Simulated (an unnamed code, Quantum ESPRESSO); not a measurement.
# GeCl2 (invented, CdI2 type): band edges in two programs

Wanted: the same band-edge quantities of GeCl2 (invented, CdI2 type) from two programs at one cell.

Main program and level: Quantum ESPRESSO 7.5 and the unnamed code; DFT PBEsol, scalar-relativistic, plane waves, GBRV ultrasoft pseudopotentials, in the first sound run; inputs show where later runs differ.

## Step 1: Set-up

Symmetry: P-3m1, No. 164, trigonal system. Conventional cell: a = 3.851 Å, b = 3.851 Å, c = 6.237 Å, α = 90.00°, β = 90.00°, γ = 120.00°. Ge has 6 Cl at 2.66 Å nearest. Nearest to Cl lie 3 Ge at 2.66 Å. Farther neighbours and most contacts between anions are not listed.

## Step 2: Ground state, Quantum ESPRESSO

The self-consistent density of the unstrained cell, on which its band runs build.

The input, scf.in:

```
&CONTROL
  calculation = 'scf'
  prefix      = 'x'
  outdir      = './tmp'
  pseudo_dir  = './pseudo'
  tprnfor     = .true.
  tstress     = .true.
/
&SYSTEM
  ibrav       = 0
  nat         = 3
  ntyp        = 2
  ecutwfc     = 45.0
  ecutrho     = 270.0
  occupations = 'fixed'
  nbnd        = 16
/
&ELECTRONS
  conv_thr         = 1.0d-12
  mixing_beta      = 0.7
  electron_maxstep = 100
/
ATOMIC_SPECIES
 Ge     72.6300  Ge.upf
 Cl     35.4500  Cl.upf
CELL_PARAMETERS angstrom
     3.851353676    0.000000000    0.000000000
    -1.925676838    3.335370122    0.000000000
     0.000000000    0.000000000    6.236632778
ATOMIC_POSITIONS crystal
 Ge     0.000000000   0.000000000   0.000000000
 Cl     0.333333333   0.666666667   0.235286238
 Cl     0.666666667   0.333333333   0.764713762
K_POINTS automatic
 9 9 4 0 0 0
```

The run is started by

```
OMP_NUM_THREADS=1 mpirun -n 4 pw.x -nk 4 -in scf.in > scf.out
```

Output:

```text
Program PWSCF v.7.5

     This program is part of the open-source Quantum ESPRESSO suite
     for quantum simulation of materials; please cite
         "P. Giannozzi et al., J. Phys.:Condens. Matter 21 395502 (2009);
         "P. Giannozzi et al., J. Phys.:Condens. Matter 29 465901 (2017);
         "P. Giannozzi et al., J. Chem. Phys. 152 154105 (2020);
     in publications or presentations arising from this work. More details at

     Message from routine setup:
     using ibrav=0 with symmetry is DISCOURAGED, use correct ibrav instead

     G-vector sticks info
     --------------------
     sticks:   dense  smooth     PW     G-vecs:    dense   smooth      PW
     Sum         979     661    199                40411    21951    3657

     Using Slab Decomposition

     bravais-lattice index     =            0
     lattice parameter (alat)  =       7.2780  a.u.
     unit-cell volume          =     540.6351 (a.u.)^3
     number of atoms/cell      =            3
     number of atomic types    =            2
     number of electrons       =        28.00
     number of Kohn-Sham states=           16
     kinetic-energy cutoff     =      45.0000  Ry
     charge density cutoff     =     270.0000  Ry
     scf convergence threshold =      1.0E-12
     mixing beta               =       0.7000
     number of iterations used =            8  plain     mixing
     Exchange-correlation= SLA  PW   PSX  PSC
                           (   1   4  10   8   0   0   0)

     celldm(1)=   7.278004  celldm(2)=   0.000000  celldm(3)=   0.000000
     celldm(4)=   0.000000  celldm(5)=   0.000000  celldm(6)=   0.000000

     crystal axes: (cart. coord. in units of alat)
               a(1) = (   1.000000   0.000000   0.000000 )
               a(2) = (  -0.500000   0.866025   0.000000 )
               a(3) = (   0.000000   0.000000   1.619335 )

     reciprocal axes: (cart. coord. in units 2 pi/alat)
               b(1) = (  1.000000  0.577350 -0.000000 )
               b(2) = (  0.000000  1.154701  0.000000 )
               b(3) = (  0.000000 -0.000000  0.617537 )

     PseudoPot. # 1 for Ge read from file:
     ./pseudo/Ge.upf
     Pseudo is Ultrasoft + core correction, Zval = 14.0
     Using radial grid of  873 points,  6 beta functions with:
                l(1) =   0
                l(2) =   0
                l(3) =   1
                l(4) =   1
                l(5) =   2
                l(6) =   2
     Q(r) pseudized with  8 coefficients,  rinner =    1.400   1.400   1.400
                                                       1.400   1.400

     PseudoPot. # 2 for Cl read from file:
     ./pseudo/Cl.upf
     Pseudo is Ultrasoft + core correction, Zval =  7.0
     Using radial grid of  909 points,  6 beta functions with:
                l(1) =   0
                l(2) =   0
                l(3) =   1
                l(4) =   1
                l(5) =   2
                l(6) =   2
     Q(r) pseudized with  8 coefficients,  rinner =    1.300   1.300   1.300
                                                       1.300   1.300

     atomic species   valence    mass     pseudopotential
     Ge               14.00    72.63000     Ge( 1.00)
     Cl                7.00    35.45000     Cl( 1.00)

     12 Sym. Ops., with inversion, found

   Cartesian axes

     site n.     atom                  positions (alat units)
         1        Ge     tau(   1) = (   0.0000000   0.0000000   0.0000000  )
         2        Cl     tau(   2) = (  -0.0000000   0.5773503   0.3810073  )
         3        Cl     tau(   3) = (   0.5000000   0.2886751   1.2383280  )

     number of k points=    43
                       cart. coord. in units 2pi/alat
        k(    1) = (   0.0000000   0.0000000   0.0000000), wk =   0.0061728
        k(    2) = (   0.0000000   0.0000000   0.1543843), wk =   0.0123457
        k(    3) = (   0.0000000   0.0000000  -0.3087687), wk =   0.0061728
        k(    4) = (   0.0000000   0.1283001   0.0000000), wk =   0.0370370
        k(    5) = (   0.0000000   0.1283001   0.1543843), wk =   0.0370370
        k(    6) = (   0.0000000   0.1283001  -0.3087687), wk =   0.0370370
        k(    7) = (   0.0000000   0.2566001   0.0000000), wk =   0.0370370
        k(    8) = (   0.0000000   0.2566001   0.1543843), wk =   0.0370370
        k(    9) = (   0.0000000   0.2566001  -0.3087687), wk =   0.0370370
        k(   10) = (   0.0000000   0.3849002   0.0000000), wk =   0.0370370
        k(   11) = (   0.0000000   0.3849002   0.1543843), wk =   0.0370370
        k(   12) = (   0.0000000   0.3849002  -0.3087687), wk =   0.0370370
        k(   13) = (   0.0000000   0.5132002   0.0000000), wk =   0.0370370
        k(   14) = (   0.0000000   0.5132002   0.1543843), wk =   0.0370370
        k(   15) = (   0.0000000   0.5132002  -0.3087687), wk =   0.0370370
        k(   16) = (   0.1111111   0.1924501   0.0000000), wk =   0.0370370
[...]
k(   36) = (   0.3333333   0.5773503  -0.3087687), wk =   0.0123457
        k(   37) = (   0.0000000   0.1283001  -0.1543843), wk =   0.0370370
        k(   38) = (   0.0000000   0.2566001  -0.1543843), wk =   0.0370370
        k(   39) = (   0.0000000   0.3849002  -0.1543843), wk =   0.0370370
        k(   40) = (   0.0000000   0.5132002  -0.1543843), wk =   0.0370370
        k(   41) = (  -0.1111111   0.3207501  -0.1543843), wk =   0.0740741
        k(   42) = (  -0.1111111   0.4490502  -0.1543843), wk =   0.0740741
        k(   43) = (  -0.2222222   0.5132002  -0.1543843), wk =   0.0740741

     Dense  grid:    40411 G-vectors     FFT dimensions: (  40,  40,  64)

     Smooth grid:    21951 G-vectors     FFT dimensions: (  32,  32,  54)

     Initial potential from superposition of free atoms

     starting charge      27.9992, renormalised to      28.0000

     negative rho (up, down):  3.053E-02 0.000E+00
     Starting wfcs are   17 randomized atomic wfcs

     per-process dynamical memory:    56.7 Mb

     Self-consistent Calculation

     iteration #  1     ecut=    45.00 Ry     beta= 0.70
     Davidson diagonalization with overlap
     ethr =  1.00E-02,  avg # of iterations =  2.0

     Threshold (ethr) on eigenvalues was too large:
     Diagonalizing with lowered threshold

     Davidson diagonalization with overlap
     ethr =  3.57E-04,  avg # of iterations =  2.0

     negative rho (up, down):  3.115E-02 0.000E+00

     total energy              =    -279.72474285 Ry
     estimated scf accuracy    <       0.08741771 Ry

     iteration #  2     ecut=    45.00 Ry     beta= 0.70
     Davidson diagonalization with overlap
     ethr =  3.12E-04,  avg # of iterations =  3.1

[...]
total energy              =    -279.76359986 Ry
     estimated scf accuracy    <       0.00000001 Ry

     iteration #  9     ecut=    45.00 Ry     beta= 0.70
     Davidson diagonalization with overlap
     ethr =  5.25E-11,  avg # of iterations =  2.0

     negative rho (up, down):  2.997E-02 0.000E+00

     total energy              =    -279.76359986 Ry
     estimated scf accuracy    <          1.8E-09 Ry

     iteration # 10     ecut=    45.00 Ry     beta= 0.70
     Davidson diagonalization with overlap
     ethr =  6.49E-12,  avg # of iterations =  2.8

     negative rho (up, down):  2.997E-02 0.000E+00

     total energy              =    -279.76359986 Ry
     estimated scf accuracy    <          8.8E-12 Ry

     iteration # 11     ecut=    45.00 Ry     beta= 0.70
     Davidson diagonalization with overlap
     ethr =  1.00E-13,  avg # of iterations =  4.5

     negative rho (up, down):  2.997E-02 0.000E+00

     total energy              =    -279.76359986 Ry
     estimated scf accuracy    <          5.6E-12 Ry

     iteration # 12     ecut=    45.00 Ry     beta= 0.70
     Davidson diagonalization with overlap
     ethr =  1.00E-13,  avg # of iterations =  1.0

     negative rho (up, down):  2.997E-02 0.000E+00

     End of self-consistent calculation

          k = 0.0000 0.0000 0.0000 (  2767 PWs)   bands (ev):

   -21.0884 -21.0884 -21.0875 -21.0821 -21.0821 -12.1838 -11.3783  -3.8820
     0.7950   0.7950   0.8369   0.8369   1.1898   1.7660   5.3290   6.7864

          k = 0.0000 0.0000 0.1544 (  2761 PWs)   bands (ev):

   -21.0884 -21.0884 -21.0874 -21.0821 -21.0821 -12.1493 -11.4262  -3.7975
     0.7262   0.7694   0.7694   0.8675   0.8675   2.1994   5.2600   6.7489

          k = 0.0000 0.0000-0.3088 (  2786 PWs)   bands (ev):

   -21.0884 -21.0884 -21.0874 -21.0821 -21.0821 -12.1099 -11.4789  -3.7084
     0.4318   0.7548   0.7548   0.8872   0.8872   2.4632   5.1873   6.7122

          k = 0.0000 0.1283 0.0000 (  2769 PWs)   bands (ev):

   -21.0894 -21.0880 -21.0869 -21.0823 -21.0817 -12.1180 -11.3516  -3.9187
     0.1244   0.5112   0.6056   0.9843   1.1744   2.2567   5.6961   6.5823

          k = 0.0000 0.1283 0.1544 (  2757 PWs)   bands (ev):

   -21.0894 -21.0880 -21.0868 -21.0823 -21.0817 -12.0846 -11.3969  -3.8557
     0.2270   0.5394   0.5483   0.8912   0.9418   2.4314   5.6661   6.6608

          k = 0.0000 0.1283-0.3088 (  2762 PWs)   bands (ev):

   -21.0894 -21.0880 -21.0869 -21.0823 -21.0817 -12.0463 -11.4471  -3.7856
     0.2219   0.5195   0.5431   0.7111   0.9531   2.5869   5.5856   6.7563

          k = 0.0000 0.2566 0.0000 (  2747 PWs)   bands (ev):

   -21.0920 -21.0873 -21.0857 -21.0824 -21.0803 -11.9374 -11.2882  -4.0671
    -0.6621   0.0827   0.1570   1.0120   1.1068   2.6026   6.0083   6.9043

          k = 0.0000 0.2566 0.1544 (  2752 PWs)   bands (ev):

   -21.0920 -21.0873 -21.0857 -21.0824 -21.0803 -11.9078 -11.3257  -4.0562
    -0.4826   0.0994   0.1985   0.8443   0.9535   2.5136   6.2074   7.0600

          k = 0.0000 0.2566-0.3088 (  2738 PWs)   bands (ev):

[...]
k = 0.0000 0.3849 0.0000 (  2760 PWs)   bands (ev):

[...]
k = 0.0000 0.3849 0.1544 (  2759 PWs)   bands (ev):

[...]
k = 0.0000 0.3849-0.3088 (  2748 PWs)   bands (ev):

[...]
k = 0.0000 0.5132 0.0000 (  2746 PWs)   bands (ev):

[...]
k = 0.0000 0.5132 0.1544 (  2756 PWs)   bands (ev):

[...]
k = 0.0000 0.5132-0.3088 (  2754 PWs)   bands (ev):

[...]
k = 0.1111 0.1925 0.0000 (  2755 PWs)   bands (ev):

[...]
k = 0.1111 0.1925 0.1544 (  2754 PWs)   bands (ev):

[...]
k = 0.1111 0.1925-0.3088 (  2746 PWs)   bands (ev):

[...]
k = 0.1111 0.3208 0.0000 (  2757 PWs)   bands (ev):

[...]
k = 0.1111 0.3208 0.1544 (  2755 PWs)   bands (ev):

[...]
k = 0.1111 0.3208-0.3088 (  2748 PWs)   bands (ev):

[...]
k = 0.1111 0.4491 0.0000 (  2756 PWs)   bands (ev):

[...]
k = 0.1111 0.4491 0.1544 (  2756 PWs)   bands (ev):

[...]
k = 0.1111 0.4491-0.3088 (  2762 PWs)   bands (ev):

[...]
k = 0.1111 0.5774 0.0000 (  2762 PWs)   bands (ev):

[...]
k = 0.1111 0.5774 0.1544 (  2755 PWs)   bands (ev):

[...]
k = 0.1111 0.5774-0.3088 (  2770 PWs)   bands (ev):

[...]
k = 0.2222 0.3849 0.0000 (  2762 PWs)   bands (ev):

[...]
k = 0.2222 0.3849 0.1544 (  2755 PWs)   bands (ev):

[...]
k = 0.2222 0.3849-0.3088 (  2758 PWs)   bands (ev):

[...]
k = 0.2222 0.5132 0.0000 (  2760 PWs)   bands (ev):

[...]
k = 0.2222 0.5132 0.1544 (  2761 PWs)   bands (ev):

[...]
k = 0.2222 0.5132-0.3088 (  2752 PWs)   bands (ev):

[...]
k = 0.3333 0.5774 0.0000 (  2778 PWs)   bands (ev):

[...]
k = 0.3333 0.5774 0.1544 (  2754 PWs)   bands (ev):

[...]
k = 0.3333 0.5774-0.3088 (  2754 PWs)   bands (ev):

[...]
k = 0.0000 0.1283-0.1544 (  2757 PWs)   bands (ev):

[...]
k = 0.0000 0.2566-0.1544 (  2752 PWs)   bands (ev):

[...]
k = 0.0000 0.3849-0.1544 (  2759 PWs)   bands (ev):

[...]
k = 0.0000 0.5132-0.1544 (  2756 PWs)   bands (ev):

   -21.0971 -21.0871 -21.0856 -21.0805 -21.0765 -11.4709 -11.2522  -4.5797
    -1.6065  -0.2770  -0.1373   0.8709   0.8920   2.2213   6.2385   7.5305

          k =-0.1111 0.3208-0.1544 (  2755 PWs)   bands (ev):

   -21.0934 -21.0877 -21.0849 -21.0824 -21.0789 -11.7554 -11.2784  -4.2133
    -1.0288  -0.3334   0.1650   0.7560   1.0294   2.6802   6.3019   7.0927

          k =-0.1111 0.4491-0.1544 (  2756 PWs)   bands (ev):

   -21.0957 -21.0878 -21.0849 -21.0812 -21.0774 -11.5315 -11.2422  -4.4891
    -1.4604  -0.4578  -0.1549   0.7261   0.9731   2.5134   6.4257   7.4549

          k =-0.2222 0.5132-0.1544 (  2761 PWs)   bands (ev):

   -21.0945 -21.0897 -21.0834 -21.0810 -21.0781 -11.3874 -11.2410  -4.6094
    -1.3732  -0.9347  -0.4176   0.6225   0.9067   2.6602   6.9881   7.4538

     highest occupied, lowest unoccupied level (ev):     2.8450    5.1873

!    total energy              =    -279.76359986 Ry
     estimated scf accuracy    <          6.0E-13 Ry

     The total energy is the sum of the following terms:
     one-electron contribution =    -196.82023405 Ry
     hartree contribution      =     115.01949519 Ry
     xc contribution           =     -76.16451878 Ry
     ewald contribution        =    -121.79834222 Ry

     convergence has been achieved in  12 iterations

     negative rho (up, down):  2.997E-02 0.000E+00

     Forces acting on atoms (cartesian axes, Ry/au):

     atom    1 type  1   force =     0.00000000    0.00000000    0.00000000
     atom    2 type  2   force =     0.00000000    0.00000000    0.00001732
     atom    3 type  2   force =     0.00000000    0.00000000   -0.00001732

     Total force =     0.000024     Total SCF correction =     0.000002

     Computing stress (Cartesian axis) and pressure

     negative rho (up, down):  2.997E-02 0.000E+00
          total   stress  (Ry/bohr**3)                   (kbar)     P=       -0.41
  -0.00000298  -0.00000000   0.00000000           -0.44       -0.00        0.00
  -0.00000000  -0.00000298   0.00000000           -0.00       -0.44        0.00
   0.00000000   0.00000000  -0.00000247            0.00        0.00       -0.36

     Writing all to output data dir ./tmp/x.save/ :
     XML data file, charge density, pseudopotentials, collected wavefunctions

   JOB DONE.
```

It took 13 s on 4 MPI ranks of Arm Neoverse V1, shared host; peak memory 0.1 GiB.

This step gave:

- free energy: -3806.3777 eV
- energy per atom: -1268.7926 eV
- volume per atom: 26.70 Å³
- pressure: -0.04133 GPa
- gap on the ground-state mesh: 2.342 eV

At this level the gap is 2.34 eV on the k-mesh of the self-consistent run, which can miss the band edges.

[end of part 1 of 4]

[Launcher and loader lines and one remark on files are left out of these logs.]

[Logs are printed without paths, hosts, clocks, repeated set-up lines and the standing remarks that a program may print on its own settings, such as how far it seeks lower states.]

[Hosts, paths, dates, database ids (printed as entryN), source tags and the programs' standing remarks are cut or masked in the printed files.]
